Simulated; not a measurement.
Entries from a set of simulations; values are calculated unless marked as measured.

**Simulated STM of Pd(110)-(3x1)-Br, longbridge site**

The cell holds 16 atoms: 15 Pd and 1 Br. Its edges and angles: a = 3.890 Å, b = 8.252 Å, c = 24.288 Å, α = 90.0°, β = 90.0°, γ = 90.0°. Vacuum lies along c.

| Item | Value |
| --- | --- |
| method | plane-wave DFT, PBE, built-in PAW; Tersoff-Hamann images (and 1 further level or step) |
| program | unnamed code |
| settings of one run | cutoff 420 eV, 16×8×1 k-mesh, Fermi-Dirac occupations, smearing width 0.05 eV, surface Pd(110)-(3x1)-Br, longbridge site, biases (-0.05, -0.4, -1.2, 0.05, 0.4, 1.2) V, heights (3.5) Å |
| cost | 4 runs, 14 min in all on 4 threads of Arm Neoverse V2, shared host (the runs of this entry) |
| notes | This run has no spin polarisation although its electron count is odd. The program’s warnings: xc potential rough in thin density. Windows of 0.1 eV or less hold few states of the mesh, so their images are sensitive to sampling. The in-plane cell was held at the value typed in, not relaxed. Spin-orbit coupling is left out, which matters for the bands of elements this heavy. |
| work function | 5.26 eV |
| filled states, sample bias -0.05 V, setpoint the mean density at 3.5 Å | corrugation 1.7 Å, highest over Br |
| filled states, sample bias -0.4 V, setpoint the mean density at 3.5 Å | corrugation 1.9 Å, highest over Br |
| filled states, sample bias -1.2 V, setpoint the mean density at 3.5 Å | corrugation 1.6 Å, highest over Br |
| empty states, sample bias +0.05 V, setpoint the mean density at 3.5 Å | corrugation 2.1 Å, highest over Br |
| empty states, sample bias +0.4 V, setpoint the mean density at 3.5 Å | corrugation 2.1 Å, highest over Br |
| empty states, sample bias +1.2 V, setpoint the mean density at 3.5 Å | corrugation 1.2 Å, highest over Br |

The bright spots lie over Br in the filled states and over Br in the empty states, with corrugations from 1.2 to 2.1 Å. Between 3 and 5 Å the density falls as exp(−2κz) with κ from 1.17 to 1.32 Å⁻¹, so the current drops by a factor of 10 to 14 per ångström.

[Hosts, paths, dates, database ids (printed as entryN), source tags and the programs' standing remarks are cut or masked in the printed files.]
